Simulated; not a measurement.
# Structural relaxation of NiGe, the end x = 1 of the MnP-type NiSi-NiGe line (64 atoms), part 4 of 4

Aim: bring NiGe, the end x = 1 of the MnP-type NiSi-NiGe line (64 atoms) to a nearby minimum of the energy and see what moves.

Kohn-Sham DFT, PBE, PAW (set soft_2), plane waves.

The cell: 32 Ni and 32 Ge. The host structure and its lattice constant were typed by rule, without a check against the phase diagram.

So far. Step 3 (Cell and atoms relaxed): The relaxation changed the energy by -12.5 meV/atom, and atoms moved by 0.058 Å r.m.s., 0.096 Å at most. Step 6 (K-mesh 3×4×3): Forces differ from those of the single point at the relaxed geometry by 9.5 meV/Å r.m.s.; the energy by +4.0 meV/atom and the pressure by +0.062 GPa. It took 39 s and 23 cycles; the reference's time can't be set against it, since the two runs asked for unlike analyses.

## Step 7: Functional r2SCAN (500 eV)

The meta-GGA r2SCAN uses the kinetic energy density as well as the density and its gradient. Besides, the cutoff goes from 420 to 500 eV.

This step: Kohn-Sham DFT, r2SCAN, PAW (set soft_2), plane waves.

Input file input.yaml:

```yaml
crystal:
  lattice:
    - [10.8685, -2.0e-05, -4.0e-05]
    - [-1.0e-05, 6.88466, 0.0]
    - [-5.0e-05, 0.0, 11.74021]
  atoms:
    [... the 64 atom lines of step 5 ...]
magnetization:
  spin_polarized: true
kpoints:
  mp_grid: { grid: [2, 3, 2] }
hamiltonian:
  xc: r2scan
scf:
  occupations: { method: fermi_dirac, width: 0.1 }
  lower_state_search: "off"
output:
  forces: true
  stress: true
  populations: true
  dos:
    method: { smearing: { sigma: 0.08 } }
    de: 0.05
    projected: { site_lists: { Ge: [Ge], Ni: [Ni] } }
  eigenvalues: true
```

The run is started by

```bash
$ dft run input.yaml --threads 5 --pin off --max-ram 81920MiB --backend cuda --events-out ev --progress --plain --runs-dir out
```

Numbers of over 12 decimals in the logs are rounded to 6 here.

Log:

```text
[...]
GPU FFT provider: cuFFT
GPU libraries: cuBLAS 13.8.2, cuFFT 12.4.0, cuSOLVER 12.3.4
Crystal: 64 atoms, lattice volume = 878.472 Å³
Basis set: ecut = 500 eV, 22377 PW (Γ), exchange–correlation on 320×216×360 points (64 copies of the dense FFT grid, shifted against one another)
Bands: 630, of which v1, the nominal top of the filled ones, is band 512 counted from 1 (511 counted from 0)
Symmetry: 1 space group operations
[...]
k-points: 8 of 12 (time reversal used)
[...]
Starting moments: Σ|m| = 25.6 μB on 32 of 64 sites
[...]
GPU buffer pool allocated for 388800 grid points (all kernels)
GPU transforms: local potential: pruned to the plane-wave sphere, on 80×50×90; band sums: pruned to the plane-wave sphere, on 80×54×90
[...]
SCF iter   1: F=-324613.499732 eV  HF=-324777.340600 eV  |F-HF|=1.64e2  |Δ(HF+E_count)|=         —  Δρ=1.33e-1 (↑3.56e-2 ↓1.33e-1)  dr2=2.02e2  dr2_τ=8.06e-1  dr2_m=2.22e1  M=2.812 μB ∫|m|=7.267 μB  β_m=0.30  ethr=3.10e-3  ⟨swp⟩=5.0  Hψ=30793  notcnv=0  defer=769
[...]
SCF iter   8: F=-324759.062070 eV  HF=-324758.813852 eV  |F-HF|=2.48e-1  |Δ(HF+E_count)|=   1.82e-1  Δρ=9.45e-3 (↑5.76e-3 ↓9.45e-3)  dr2=5.80e-2  dr2_τ=2.03e-3  dr2_m=4.57e-1  M=1.060 μB ∫|m|=3.563 μB  β_m=0.30  ethr=1.82e-5  ⟨swp⟩=2.0  Hψ=14672  notcnv=0  defer=1228  κ⁻¹=1.2e-1(r=2)
[...]
SCF iter  23: F=-324759.171475 eV  HF=-324759.171474 eV  |F-HF|=7.57e-7  |Δ(HF+E_count)|=   8.15e-7  Δρ=2.67e-6 (↑2.67e-6 ↓9.31e-7)  dr2=1.97e-8  dr2_τ=9.48e-11  dr2_m=2.20e-8  M=0.001 μB ∫|m|=0.004 μB  β_m=0.56  ethr=2.79e-12  ⟨swp⟩=4.0  Hψ=27955  notcnv=0  κ⁻¹=2.2e-6(r=8)
SCF iter  24: F=-324759.171475 eV  HF=-324759.171475 eV  |F-HF|=1.60e-8  |Δ(HF+E_count)|=   8.90e-7  Δρ=7.94e-7 (↑7.94e-7 ↓5.98e-7)  dr2=5.89e-9  dr2_τ=2.26e-11  dr2_m=6.41e-10  M=0.000 μB ∫|m|=0.000 μB  ethr=1.92e-12  ⟨swp⟩=4.1  Hψ=32312  notcnv=0
[...]
SCF 1 converged in 24 iterations: F = -324759.171475 eV  dr2 = 5.89e-9
[...]
this state was not tested for a lower state beside it, because the mixer in use, unlike msr1, does not test its closes by its own steps (another_mixer; see scf.mixing.algorithm and scf.lower_state_search)
SCF converged after 24 iterations
Magnetization: 0.0001 μB (512.0001 up, 511.9999 down)
Absolute magnetization: 0.0004 μB (∫|ρ↑−ρ↓|, with the PAW one-centre terms)
[...]
Per-site moments (μB) at R_I (Å): [(6.585990784424973e-6, 0.971616), (6.50044557256359e-6, 0.971818), (6.475909504332847e-6, 0.971812), (6.859380086252308e-6, 0.971723), (-1.0438990431970316e-7, 0.971723), [...]
Free energy (F): -324759.171475 eV
[...]
Internal energy: -324758.662527 eV  (E = F + TS)
E sigma→0 (E₀):  -324758.917001 eV
Entropy (-TS):   -0.508948 eV (-7.952 meV/atom)
Fermi energy:    14.900722 eV
[...]
Σ components = -324759.171475   (vs F -324759.171475, Δ=0.00e0)
--- Forces (eV/Å), atoms counted from 1 ---
  atom   1  Ni    -0.08356150     0.00159542     0.09171251
  atom   2  Ni     0.08501085    -0.00103310     0.09203112
  atom   3  Ni     0.08470598     0.00002578    -0.09150411
  atom   4  Ni    -0.08258368    -0.00082981    -0.09192298
[...]
atom  64  Ge     0.03537436    -0.00012078     0.05817077
  max |Σ_I F_I| component: 1.37e-5 eV/Å
--- Stress (GPa, compression-positive) ---
       -5.547571       0.000336       0.000949
        0.000336      -4.685829       0.000082
        0.000949       0.000082      -4.728411
  P = ⅓ Tr σ = -4.9873 GPa (-49.873 kbar)
--- Band table (eV; the first three rows and the last of 16) ---
[...]
--- Löwdin populations: 64 sites ---
  site symbol       q [e]    m [muB]
     0     Ni     17.4668     0.0000
     1     Ni     17.4668     0.0000
     2     Ni     17.4668     0.0000
[...]
63     Ge     14.3578    -0.0000
  spilling = 0.005478 (of n_electrons = 1024.000000)
```

The job ended after 28 s (1 × NVIDIA H100 80GB HBM3 with 5 threads of AMD EPYC 7R13 (Zen 3), shared host; peak memory 2.5 GiB; 85 s of CPU time).

That memory is the host's; the program planned up to 30.4 GiB on the GPU.

The program notes that the stability of the SCF solution was not settled.

Geometry and reference: those of the single point at the relaxed geometry.

Forces differ from those of the single point at the relaxed geometry by 58 meV/Å r.m.s.; the pressure by -5.0 GPa. It took 28 s and 24 cycles; the reference's time can't be set against it, since the two runs asked for unlike analyses.

## Step 8: Functional PBEsol

PBEsol restores the gradient expansion of exchange for slowly varying densities and usually gives shorter bonds in solids than PBE.

This step: Kohn-Sham DFT, PBEsol, PAW (set soft_2), plane waves.

Changes to input.yaml since step 7:

```diff
@@ -12,3 +12,3 @@
 hamiltonian:
-  xc: r2scan
+  xc: pbesol
 scf:
```

Log:

```text
[...]
GPU FFT provider: cuFFT
GPU libraries: cuBLAS 13.8.2, cuFFT 12.4.0, cuSOLVER 12.3.4
Crystal: 64 atoms, lattice volume = 878.472 Å³
Basis set: ecut = 420 eV, 17213 PW (Γ), exchange–correlation on 150×96×160 points (8 copies of the dense FFT grid, shifted against one another)
Bands: 630, of which v1, the nominal top of the filled ones, is band 512 counted from 1 (511 counted from 0)
Symmetry: 1 space group operations
[...]
k-points: 8 of 12 (time reversal used)
[...]
Starting moments: Σ|m| = 25.6 μB on 32 of 64 sites
[...]
GPU buffer pool allocated for 288000 grid points (all kernels)
[...]
SCF iter   1: F=—  HF=-321912.600268 eV  |F-HF|=—  |Δ(HF+E_count)|=         —  Δρ=1.20e-1 (↑2.34e-2 ↓1.20e-1)  dr2=1.46e2  dr2_m=2.48e1  M=2.318 μB ∫|m|=6.155 μB  β_m=0.30  ethr=3.10e-3  ⟨swp⟩=4.8  Hψ=30243  notcnv=0  defer=573
[...]
SCF iter   8: F=—  HF=-321894.978060 eV  |F-HF|=—  |Δ(HF+E_count)|=   6.77e-1  Δρ=1.49e-2 (↑1.49e-2 ↓1.09e-2)  dr2=3.83e0  dr2_m=4.40e-2  M=0.178 μB ∫|m|=0.723 μB  β_m=0.26  ethr=3.74e-6  ⟨swp⟩=3.1  Hψ=20100  notcnv=0  defer=1214  recentre
[...]
SCF iter  23: F=-321894.519284 eV  HF=-321894.519284 eV  |F-HF|=4.60e-9  |Δ(HF+E_count)|=   6.37e-8  Δρ=7.20e-7 (↑7.20e-7 ↓4.25e-7)  dr2=7.33e-9  dr2_m=1.22e-9  M=-0.000 μB ∫|m|=0.000 μB  β_m=0.55  ethr=9.77e-12  ⟨swp⟩=2.0  Hψ=27160  notcnv=0
SCF iter  24: F=-321894.519284 eV  HF=-321894.519284 eV  |F-HF|=1.30e-8  |Δ(HF+E_count)|=  8.73e-10  Δρ=7.99e-7 (↑7.12e-7 ↓7.99e-7)  dr2=1.47e-8  dr2_m=1.20e-10  M=-0.000 μB ∫|m|=0.000 μB  ethr=1.00e-12  ⟨swp⟩=1.0  Hψ=21856  notcnv=0
[...]
SCF 1 converged in 24 iterations: F = -321894.519284 eV  dr2 = 1.47e-8
[...]
SCF converged after 24 iterations
Magnetization: -0.0000 μB (512.0000 up, 512.0000 down)
Absolute magnetization: 0.0000 μB (∫|ρ↑−ρ↓|, with the PAW one-centre terms)
[...]
Per-site moments (μB) at R_I (Å): [(-3.653044038414117e-8, 0.971616), (-2.938030429505698e-8, 0.971818), (-3.5918401203946604e-8, 0.971812), (-3.714705209660957e-8, 0.971723), (-4.714985255807478e-8, 0.971723), [...]
Free energy (F): -321894.519284 eV
[...]
Internal energy: -321893.959348 eV  (E = F + TS)
E sigma→0 (E₀):  -321894.239316 eV
Entropy (-TS):   -0.559936 eV (-8.749 meV/atom)
Fermi energy:    14.883239 eV
[...]
Σ components = -321894.519284   (vs F -321894.519284, Δ=0.00e0)
--- Forces (eV/Å), atoms counted from 1 ---
  atom   1  Ni    -0.02610550     0.00131685     0.01730509
  atom   2  Ni     0.02759749    -0.00082927     0.01754807
  atom   3  Ni     0.02739919    -0.00000145    -0.01703442
  atom   4  Ni    -0.02522855    -0.00072395    -0.01744727
[...]
atom  64  Ge     0.05486776    -0.00017438     0.00112532
  max |Σ_I F_I| component: 1.87e-5 eV/Å
--- Stress (GPa, compression-positive) ---
       -6.791071       0.000315       0.000922
        0.000315      -6.422177       0.000082
        0.000922       0.000082      -6.533691
  P = ⅓ Tr σ = -6.5823 GPa (-65.823 kbar)
--- Band table (eV; the first three rows and the last of 16) ---
[...]
--- Löwdin populations: 64 sites ---
  site symbol       q [e]    m [muB]
     0     Ni     17.4712    -0.0000
     1     Ni     17.4712    -0.0000
     2     Ni     17.4712    -0.0000
[...]
63     Ge     14.3493    -0.0000
  spilling = 0.005607 (of n_electrons = 1024.000000)
```

Run time: 20 s. Hardware: 1 × NVIDIA H100 80GB HBM3 with 5 threads; peak memory 2.2 GiB; 64 s of CPU time.

That memory is the host's; the program planned up to 27.9 GiB on the GPU.

Geometry and reference: those of the single point at the relaxed geometry.

Forces differ from those of the single point at the relaxed geometry by 26 meV/Å r.m.s.; the pressure by -6.6 GPa.

## Step 9: What each setting buys

Each row is set against the single point at the relaxed geometry (Kohn-Sham DFT, PBE, PAW (set soft_2), plane waves; r.m.s. force component 7.5e-4 eV/Å). Energies are set beside the reference only for runs with its functional, potentials and electron count. Times are for 1 × NVIDIA H100 80GB HBM3 with 5 threads of AMD EPYC 7R13 (Zen 3), shared host. The reference's time includes grids, which some other runs skip.

```tsv
run	Δ force, r.m.s. (meV/Å)	Δ energy (meV/atom)	Δ pressure (GPa)	cycles	time	host memory (GiB)	planned on the GPU (GiB)
reference	-	-	-	23	20 s	2.2	28
k-mesh 3×4×3	9.50	3.97	0.0619	23	39 s	2.4	34
functional r2SCAN (500 eV)	57.8	-	-4.98	24	28 s	2.5	30
functional PBEsol	26.2	-	-6.58	24	20 s	2.2	28
```

## Step 10: Outcome

- energy change in the relaxation: -12.51 meV/atom
- r.m.s. displacement: 0.058 Å
- largest displacement: 0.096 Å
- free energy per atom: -5067.6648 eV/atom
- density: 7.944 g/cm³
- pressure: -0.006184 GPa
- r.m.s. force component: 0.00075 eV/Å
- wall time of the 6 DFT runs: 3 min

What this shows: Relaxation lowers the energy by 12.5 meV/atom and moves atoms by 0.058 Å r.m.s.; the r.m.s. force component goes from 0.29 to 7.5e-4 eV/Å. Displacements are taken in the final cell, so they leave out its strain. The cell grew by 0.1 % in volume. From the first step to the last the energy fell by 0.801 eV, across changes of basis, and the largest move was 0.10 Å (Ge24, with 1 other atom within 2 % of it). 124 levels are partly filled, by over 2 % (on the run's k-points): no clear gap opens at this level.

Among the changes of functional, dispersion, potentials or spin set against this reference, functional r2SCAN (500 eV) moves the forces most, by 58 meV/Å r.m.s.

Caveats: In the spin-polarised runs the search for a state of lower energy was switched off. The run was spin polarised, started with 32 parallel moments, ending at 0.0 μB in the cell; the starting moments vanished.

[Logs are printed without paths, hosts, clocks, repeated set-up lines and the standing remarks that a program may print on its own settings, such as how far it seeks lower states.]

[Hosts, paths, dates, database ids (printed as entryN), source tags and the programs' standing remarks are cut or masked in the printed files.]
